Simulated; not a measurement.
# Superlattices: InGa5As5P, InGa2As2P, In2GaAsP2 and In5GaAsP5 by DFT and G0W0, part 2 of 4

Aim: follow the gap through superlattices (InGa5As5P, InGa2As2P, In2GaAsP2 and In5GaAsP5).

PBEsol, HSE06 and G0W0, plane waves, PAW. Known limits of the many-body steps: not at the basis limit; mesh may overstate the screening; screening runs away on this mesh; no spin-orbit coupling; coarse k mesh.

So far. Step 3 (InGa5As5P, (InP)1(GaAs)5 along [001]: G0W0): The gap on the mesh goes from 0.33 eV to 1.05 eV, a correction of +0.72 eV. Between the two edge states, bare exchange in place of the xc potential would open the gap by 5.35 eV, and correlation takes back 4.63 eV. Step 4 (InGa5As5P, (InP)1(GaAs)5 along [001]: HSE06): The gap stands +0.95 eV against PBEsol.

## Step 5: InGa5As5P, (InP)1(GaAs)5 along [001]: PBEsol+SOC

The many-body steps leave out spin-orbit coupling, so its effect is taken from a two-component run, with twice the bands.

This step: DFT, PBEsol with spin-orbit coupling, plane waves, PAW; PAW set soft_1.

input.yaml reads:

```yaml
crystal:
  lattice:
    - [4.0297510915, 0.0, 0.0]
    - [0.0, 4.0230831466, 0.0]
    - [0.0, 0.0, 17.0896678541]
  atoms:
    - { symbol: In, position: [0.0, 0.0, 0.051311497] }
    - { symbol: P, position: [0.5, 0.0, 0.1408201969] }
    - { symbol: Ga, position: [0.5, 0.5, 0.2165492488] }
    - { symbol: As, position: [0.0, 0.5, 0.2986497971] }
    - { symbol: Ga, position: [0.0, 0.0, 0.3808264573] }
    - { symbol: As, position: [0.5, 0.0, 0.4629574688] }
    - { symbol: Ga, position: [0.5, 0.5, 0.5452768029] }
    - { symbol: As, position: [0.0, 0.5, 0.6273725276] }
    - { symbol: Ga, position: [0.0, 0.0, 0.7097326253] }
    - { symbol: As, position: [0.5, 0.0, 0.7918639746] }
    - { symbol: Ga, position: [0.5, 0.5, 0.8743633287] }
    - { symbol: As, position: [0.0, 0.5, 0.9555952554] }
kpoints:
  mp_grid: { grid: [6, 6, 2] }
  band_path:
    path:
      - [0.0, 0.0, 0.0]
      - [0.5, 0.0, 0.0]
      - [0.5, 0.5, 0.0]
      - [0.0, 0.5, 0.0]
      - [0.0, 0.0, 0.5]
      - [0.5, 0.0, 0.5]
      - [0.5, 0.5, 0.5]
      - [0.0, 0.5, 0.5]
    npoints: 1
hamiltonian:
  xc: pbesol
  pseudopotentials: { kind: paw_fr, paw: { folder: soft_1 }, xc_functional: pbe }
scf:
  occupations: { method: fermi_dirac, width: 0.02 }
  n_extra_bands: 16
magnetization:
  noncollinear: true
  spin_orbit: true
output:
  eigenvalues: true
  write_density: true
  write_potential: true
  elf: true
  volumetric_format: npy
```

Run with:

```
$ dft run input.yaml --threads 3 --pin off --max-ram 92160MiB --backend cuda --events-out ev --progress --plain --runs-dir out --devices 1 --max-vram 13GiB
```

Numbers of over 12 decimals in the logs are rounded to 6 here.

What it wrote:

```text
[...]
GPUs: using 1 of 1 available (devices: 1).
[...]
non-collinear run that drives no moment, with spin-orbit: no starting moment large enough to seed its density (crystal.atoms[].spin), no starting occupations that ask for one, no magnetisation constraint and no magnetic field, so the semilocal B_xc is pinned to zero
[...]
GPU FFT provider: cuFFT
GPU libraries: cuBLAS 13.8.2, cuFFT 12.4.0, cuSOLVER 12.3.4
Crystal: 12 atoms, lattice volume = 277.058 Å³
Basis set: ecut = 420 eV, 5449 PW (Γ)
Bands: 174, of which v1, the nominal top of the filled ones, is band 158 counted from 1 (157 counted from 0)
Symmetry: 4 space group operations + 4 with time reversal
[...]
k-points: 32 of 72
Projection manifold: j_resolved (fully-relativistic pseudo-atomic orbitals)
[...]
GPU buffer pool allocated for 87480 grid points (all kernels)
[...]
site 7: m = (+0.0000, +0.0000, +0.0000) μB, |m| = 0.0000 μB  (R = 1.01 Å)
  site 8: m = (+0.0000, +0.0000, +0.0000) μB, |m| = 0.0000 μB  (R = 1.01 Å)
  site 9: m = (+0.0000, +0.0000, +0.0000) μB, |m| = 0.0000 μB  (R = 1.01 Å)
  site 10: m = (+0.0000, +0.0000, +0.0000) μB, |m| = 0.0000 μB  (R = 1.01 Å)
  site 11: m = (+0.0000, +0.0000, +0.0000) μB, |m| = 0.0000 μB  (R = 1.01 Å)
Free energy (F): -49053.054075 eV
[...]
Internal energy: -49053.054062 eV  (E = F + TS)
E sigma→0 (E₀):  -49053.054069 eV
Entropy (-TS):   -0.000013 eV (-0.001 meV/atom)
Fermi energy:    7.881721 eV
[...]
--- Band table (eV; the first three rows and the last of 32) ---
  k-point 0: bands = [... 154 lower, 7.6771, 7.6771, 7.7515, 7.7515, 8.0115, 8.0115, 8.9276, 8.9276, ... 12 higher]
  k-point 1: bands = [... 154 lower, 7.3663, 7.3663, 7.5025, 7.5025, 8.8555, 8.8555, 8.9430, 8.9430, ... 12 higher]
  k-point 2: bands = [... 154 lower, 6.9752, 6.9799, 7.4957, 7.4990, 9.2421, 9.2463, 9.3545, 9.3624, ... 12 higher]
  k-point 31: bands = [... 154 lower, 4.8466, 4.8466, 4.8611, 4.8611, 9.3382, 9.3382, 9.5275, 9.5275, ... 12 higher]
[key lines of the parts left out:]
SCF converged after 11 iterations
Magnetization: |M| = 0.0000 μB,  M = (+0.0000, +0.0000, +0.0000) μB
```

The job ended after 19 s (1 × NVIDIA H100 80GB HBM3 (shared by 6 runs) with 3 threads of AMD EPYC 7R13 (Zen 3), shared host; peak memory 2.3 GiB; 34 s of CPU time).

Numbers from this step:

| Property | Result |
| --- | --- |
| gap | 0.2600 eV |
| valence top at | Γ |
| conduction bottom at | Γ |
| least direct gap | 0.2600 eV |

The gap stands −0.07 eV against PBEsol.

## Step 6: InGa2As2P, (InP)2(GaAs)4 along [001]: PBEsol

This step: DFT, PBEsol, plane waves, PAW; PAW set soft_1.

input.yaml reads:

```yaml
crystal:
  lattice:
    - [4.0538311989, 0.0, 0.0]
    - [0.0, 4.0469425135, 0.0]
    - [0.0, 0.0, 17.2224778449]
  atoms:
    - { symbol: In, position: [0.0, 0.0, 0.0484325628] }
    - { symbol: P, position: [0.5, 0.0, 0.1359450208] }
    - { symbol: In, position: [0.5, 0.5, 0.2238114049] }
    - { symbol: P, position: [0.0, 0.5, 0.3121398868] }
    - { symbol: Ga, position: [0.0, 0.0, 0.3867918789] }
    - { symbol: As, position: [0.5, 0.0, 0.4678000938] }
    - { symbol: Ga, position: [0.5, 0.5, 0.5489188677] }
    - { symbol: As, position: [0.0, 0.5, 0.6299707883] }
    - { symbol: Ga, position: [0.0, 0.0, 0.7112555819] }
    - { symbol: As, position: [0.5, 0.0, 0.7923020257] }
    - { symbol: Ga, position: [0.5, 0.5, 0.8737366578] }
    - { symbol: As, position: [0.0, 0.5, 0.9539022846] }
kpoints:
  mp_grid: { grid: [6, 6, 2] }
  band_path:
    path:
      - [[0.0, 0.0, 0.0], [0.5, 0.0, 0.0], [0.5, 0.5, 0.0], [0.0, 0.5, 0.0], [0.0, 0.0, 0.0], [0.0, 0.0, 0.5], [0.5, 0.0, 0.5], [0.5, 0.5, 0.5], [0.0, 0.5, 0.5], [0.0, 0.0, 0.5]]
      - [[0.5, 0.0, 0.0], [0.5, 0.0, 0.5]]
      - [[0.0, 0.5, 0.0], [0.0, 0.5, 0.5]]
      - [[0.5, 0.5, 0.0], [0.5, 0.5, 0.5]]
    npoints: 10
hamiltonian:
  xc: pbesol
  pseudopotentials: { kind: paw, paw: { folder: soft_1 }, xc_functional: pbe }
scf:
  occupations: { method: fermi_dirac, width: 0.02 }
  n_extra_bands: 8
output:
  eigenvalues: true
  write_density: true
  write_potential: true
  elf: true
  volumetric_format: npy
```

What it wrote:

```text
[...]
GPUs: using 1 of 1 available (devices: 1).
[...]
GPU FFT provider: cuFFT
GPU libraries: cuBLAS 13.8.2, cuFFT 12.4.0, cuSOLVER 12.3.4
Crystal: 12 atoms, lattice volume = 282.545 Å³
Basis set: ecut = 420 eV, 5545 PW (Γ)
Bands: 82, of which v1, the nominal top of the filled ones, is band 74 counted from 1 (73 counted from 0)
Symmetry: 4 space group operations
[...]
k-points: 32 of 72
[...]
--- Band table (eV; the first three rows and the last of 32) ---
  k-point 0: bands = [... 70 lower, 6.6470, 7.3925, 7.4446, 7.5437, 7.8595, 8.7668, 8.9162, 9.0935, ... 4 higher]
  k-point 1: bands = [... 70 lower, 6.9856, 7.0448, 7.2190, 7.3959, 8.6637, 8.8322, 8.9771, 9.0629, ... 4 higher]
  k-point 2: bands = [... 70 lower, 6.5921, 6.6348, 6.8938, 7.3310, 9.1020, 9.1738, 9.4338, 9.5117, ... 4 higher]
  k-point 31: bands = [... 70 lower, 4.7083, 4.7404, 4.7487, 4.7544, 9.2509, 9.3179, 9.4509, 9.5062, ... 4 higher]
[key lines of the parts left out:]
SCF converged after 11 iterations
Free energy (F): -46759.226997 eV
Fermi energy:    7.701923 eV
```

Elapsed: 24 s, on 1 × NVIDIA H100 80GB HBM3 (shared by 6 runs) with 3 threads; peak memory 1.2 GiB; 20 s of CPU time.

This step gave:

```yaml
gap: 0.3158 eV
valence_top_at: Γ
conduction_bottom_at: Γ
least_direct_gap: 0.3158 eV
```

The gap is direct, at Γ.

The electronic bands at the labelled points (eV, zero at the top of the highest nominally filled band):

```
    point  band 71  band 72  band 73  band 74  band 75  band 76  band 77  band 78
        Γ    -0.90    -0.15    -0.10     0.00     0.32     1.22     1.37     1.55
  halfway    -0.88    -0.85    -0.84    -0.21     1.32     1.50     1.78     1.95
        X    -1.29    -1.26    -1.09    -0.60     1.32     1.42     1.61     1.64
  halfway    -2.00    -1.99    -1.92    -1.85     2.19     2.22     2.38     2.40
        S    -2.67    -2.65    -2.65    -2.64     1.33     1.34     1.67     1.67
  halfway    -2.01    -2.01    -1.92    -1.88     2.16     2.20     2.37     2.42
        Y    -1.28    -1.26    -1.15    -1.10     1.38     1.42     1.60     1.65
  halfway    -0.93    -0.91    -0.81    -0.37     1.33     1.53     1.82     2.02
        Γ    -0.90    -0.15    -0.10     0.00     0.32     1.22     1.37     1.55
  halfway    -0.71    -0.64    -0.18    -0.06     0.78     1.23     1.34     1.61
        Z    -0.56    -0.50    -0.32    -0.15     1.12     1.29     1.43     1.52
  halfway    -0.98    -0.84    -0.68    -0.26     1.39     1.58     1.83     1.93
        U    -1.19    -1.17    -1.09    -0.60     0.89     0.94     2.04     2.22
  halfway    -2.16    -2.02    -1.93    -1.89     2.02     2.08     2.16     2.24
        R    -2.84    -2.80    -2.80    -2.79     1.71     1.77     1.91     1.96
  halfway    -2.17    -2.11    -1.93    -1.91     2.02     2.02     2.22     2.23
        T    -1.18    -1.18    -1.15    -1.09     0.91     0.92     2.19     2.20
  halfway    -0.99    -0.81    -0.61    -0.50     1.45     1.60     1.85     1.96
        Z    -0.56    -0.50    -0.32    -0.15     1.12     1.29     1.43     1.52
jump to X    -1.29    -1.26    -1.09    -0.60     1.32     1.42     1.61     1.64
  halfway    -1.29    -1.26    -1.09    -0.60     1.05     1.11     1.87     1.98
        U    -1.19    -1.17    -1.09    -0.60     0.89     0.94     2.04     2.22
jump to Y    -1.28    -1.26    -1.15    -1.10     1.38     1.42     1.60     1.65
  halfway    -1.29    -1.26    -1.15    -1.10     1.09     1.09     1.95     1.96
        T    -1.18    -1.18    -1.15    -1.09     0.91     0.92     2.19     2.20
jump to S    -2.67    -2.65    -2.65    -2.64     1.33     1.34     1.67     1.67
```

The cell holds 12 atoms: 2 In, 2 P, 4 Ga and 4 As. Its edges and angles: a = 4.054 Å, b = 4.047 Å, c = 17.222 Å, α = 90.0°, β = 90.0°, γ = 90.0°. It derives from InP. Regions: InP, 4 atoms (2 In and 2 P); GaAs, 8 atoms (4 Ga and 4 As). The structure's axis is c.

The structure was relaxed with PBEsol.

## Step 7: InGa2As2P, (InP)2(GaAs)4 along [001]: G0W0

This step: G0W0 on PBEsol, plane waves, PAW; PAW set soft_1.

input.yaml, the sections that differ from step 6:

```yaml
kpoints:
  mp_grid: { grid: [4, 4, 2] }
scf:
  occupations: { method: fixed }
gw:
  n_empty_bands: 1178
  ecut_chi: 150.0
  qp_bands: [v4, c4]
  qp_kpoints: band_edges
  screening: { model: contour_deformation }
# crystal, hamiltonian: as in step 6
# output: removed
```

What it wrote:

```text
GPUs: using 1 of 1 available (devices: 1).
[...]
GPU FFT provider: cuFFT
GPU libraries: cuBLAS 13.8.2, cuFFT 12.4.0, cuSOLVER 12.3.4
Crystal: 12 atoms, lattice volume = 282.545 Å³
Basis set: ecut = 420 eV, 5545 PW (Γ)
Bands: 89, of which v1, the nominal top of the filled ones, is band 74 counted from 1 (73 counted from 0)
Symmetry: 4 space group operations
[...]
k-points: 18 of 32
[...]
0    78      9.0972    -7.3901    -3.9312   -11.3743  0.7575     9.1502     9.1500  root
[...]
17    75      9.2537    -7.0460    -3.8139   -10.8601  0.7609     9.2540     9.2540  root
    17    76      9.3212    -7.0649    -3.8510   -10.9216  0.7601     9.3269     9.3269  root
    17    77      9.4566    -6.9834    -3.8486   -10.8227  0.7610     9.4473     9.4473  root
    17    78      9.5120    -7.0076    -3.8805   -10.8842  0.7605     9.5082     9.5082  root
[key lines of the parts left out:]
SCF converged after 12 iterations
Free energy (F): -46758.965870 eV
Fermi energy:    7.559403 eV
```

The job ended after 3.5 min (1 × NVIDIA H100 80GB HBM3 (shared by 6 runs) with 3 threads; peak memory 7.4 GiB; 6.6 min of CPU time).

Numbers from this step:

| Item | Value |
| --- | --- |
| bands summed | 1252 |
| RPA ε∞ on this mesh (eigenvalues) | 53.56, 79.03, 143.3 |
| plane waves in the screening matrix | 1147 |
| G0W0 gap on the mesh | 0.9762 eV |
| k of the valence top | 0, 0, 0 |
| k of the conduction bottom | 0, 0, 0 |
| starting gap on the mesh | 0.3084 eV |
| least direct G0W0 gap on the computed points | 0.9762 eV |

The gap on the mesh goes from 0.31 eV to 0.98 eV, a correction of +0.67 eV. Between the two edge states, bare exchange in place of the xc potential would open the gap by 5.30 eV, and correlation takes back 4.63 eV.

## Step 8: InGa2As2P, (InP)2(GaAs)4 along [001]: HSE06

This step: DFT, HSE06, plane waves, PAW; PAW set soft_1.

Changes to input.yaml since step 7:

```diff
@@ -20,12 +20,24 @@
   mp_grid: { grid: [4, 4, 2] }
+  band_path:
+    path:
+      - [0.0, 0.0, 0.0]
+      - [0.5, 0.0, 0.0]
+      - [0.5, 0.5, 0.0]
+      - [0.0, 0.5, 0.0]
+      - [0.0, 0.0, 0.5]
+      - [0.5, 0.0, 0.5]
+      - [0.5, 0.5, 0.5]
+      - [0.0, 0.5, 0.5]
+    npoints: 1
 hamiltonian:
-  xc: pbesol
-  pseudopotentials: { kind: paw, paw: { folder: soft_1 }, xc_functional: pbe }
+  xc: hse06
+  pseudopotentials: { kind: paw, paw: { folder: soft_1 } }
 scf:
   occupations: { method: fixed }
-gw:
-  n_empty_bands: 1178
-  ecut_chi: 150.0
-  qp_bands: [v4, c4]
-  qp_kpoints: band_edges
-  screening: { model: contour_deformation }
+  n_extra_bands: 8
+output:
+  eigenvalues: true
+  write_density: true
+  write_potential: true
+  elf: true
+  volumetric_format: npy
```

What it wrote:

```text
[...]
GPUs: using 1 of 1 available (devices: 1).
[...]
GPU FFT provider: cuFFT
GPU libraries: cuBLAS 13.8.2, cuFFT 12.4.0, cuSOLVER 12.3.4
Crystal: 12 atoms, lattice volume = 282.545 Å³
Basis set: ecut = 420 eV, 5545 PW (Γ)
Bands: 82, of which v1, the nominal top of the filled ones, is band 74 counted from 1 (73 counted from 0)
Symmetry: 4 space group operations
[...]
k-points: 18 of 32
[...]
E sigma→0 (E₀):  -47283.290482 eV
Fermi energy:    7.267688 eV
[...]
--- Band table (eV; the first three rows and the last of 18) ---
  k-point 0: bands = [... 70 lower, 6.3191, 7.1356, 7.1552, 7.2677, 8.5071, 9.2223, 9.3869, 9.5687, ... 4 higher]
  k-point 1: bands = [... 70 lower, 6.6686, 6.7309, 6.9262, 7.1218, 9.1444, 9.2883, 9.4952, 9.5512, ... 4 higher]
  k-point 2: bands = [... 70 lower, 6.2641, 6.3377, 6.4508, 6.8609, 9.4339, 9.6489, 9.8618, 10.1239, ... 4 higher]
  k-point 17: bands = [... 70 lower, 4.2339, 4.2605, 4.2660, 4.2923, 9.6831, 9.7635, 9.8976, 9.9651, ... 4 higher]
[key lines of the parts left out:]
Free energy (F): -47283.290482 eV
```

Run time: 90 s. Hardware: 1 × NVIDIA H100 80GB HBM3 (shared by 6 runs) with 3 threads; peak memory 2.1 GiB.

Numbers from this step:

```yaml
gap: 1.239 eV
valence_top_at: Γ
conduction_bottom_at: Γ
least_direct_gap: 1.239 eV
```

The gap stands +0.92 eV against PBEsol.

## Step 9: InGa2As2P, (InP)2(GaAs)4 along [001]: PBEsol+SOC

This step: DFT, PBEsol with spin-orbit coupling, plane waves, PAW; PAW set soft_1.

Changes to input.yaml since step 8:

```diff
@@ -19,3 +19,3 @@
 kpoints:
-  mp_grid: { grid: [4, 4, 2] }
+  mp_grid: { grid: [6, 6, 2] }
   band_path:
@@ -32,12 +32,11 @@
 hamiltonian:
-  xc: hse06
-  pseudopotentials: { kind: paw, paw: { folder: soft_1 } }
+  xc: pbesol
+  pseudopotentials: { kind: paw_fr, paw: { folder: soft_1 }, xc_functional: pbe }
 scf:
-  occupations: { method: fixed }
-  n_extra_bands: 8
+  occupations: { method: fermi_dirac, width: 0.02 }
+  n_extra_bands: 16
+magnetization:
+  noncollinear: true
+  spin_orbit: true
 output:
   eigenvalues: true
-  write_density: true
-  write_potential: true
-  elf: true
-  volumetric_format: npy
```

What it wrote:

```text
[...]
GPUs: using 1 of 1 available (devices: 1).
[...]
GPU FFT provider: cuFFT
GPU libraries: cuBLAS 13.8.2, cuFFT 12.4.0, cuSOLVER 12.3.4
Crystal: 12 atoms, lattice volume = 282.545 Å³
Basis set: ecut = 420 eV, 5545 PW (Γ)
Bands: 164, of which v1, the nominal top of the filled ones, is band 148 counted from 1 (147 counted from 0)
[...]
k-point 0: bands = [... 144 lower, 7.5025, 7.5025, 7.6026, 7.6026, 7.8608, 7.8608, 8.7661, 8.7661, ... 12 higher]
  k-point 1: bands = [... 144 lower, 7.2276, 7.2276, 7.4126, 7.4126, 8.6631, 8.6631, 8.8319, 8.8319, ... 12 higher]
  k-point 2: bands = [... 144 lower, 6.8799, 6.8962, 7.3361, 7.3458, 9.0976, 9.1038, 9.1708, 9.1748, ... 12 higher]
  k-point 31: bands = [... 144 lower, 4.7685, 4.7685, 4.7806, 4.7806, 9.2471, 9.2471, 9.3187, 9.3187, ... 12 higher]
[key lines of the parts left out:]
SCF converged after 11 iterations
Magnetization: |M| = 0.0000 μB,  M = (+0.0000, +0.0000, +0.0000) μB
Free energy (F): -46763.775839 eV
Fermi energy:    7.731828 eV
```

Run time: 22 s. Hardware: 1 × NVIDIA H100 80GB HBM3 (shared by 6 runs) with 3 threads; peak memory 1.3 GiB; 28 s of CPU time.

Numbers from this step:

| Item | Value |
| --- | --- |
| gap | 0.2582 eV |
| valence top at | Γ |
| conduction bottom at | Γ |
| least direct gap | 0.2582 eV |

The gap stands −0.06 eV against PBEsol.

(Continued in part 3 of 4.)

[Paths, hosts, dates, memory and timing lines, banners, echoed tables and standing remarks are left out of the program output.]

[Logs are printed without paths, hosts, clocks, repeated set-up lines and the standing remarks that a program may print on its own settings, such as how far it seeks lower states.]

[Runs of the session that timed out or met a known fault of the program may be left out.]

[Cells called generated may have been cut or substituted from an entry of the Crystallography Open Database or the Materials Project.]

[Hosts, paths, dates, database ids (printed as entryN), source tags and the programs' standing remarks are cut or masked in the printed files.]
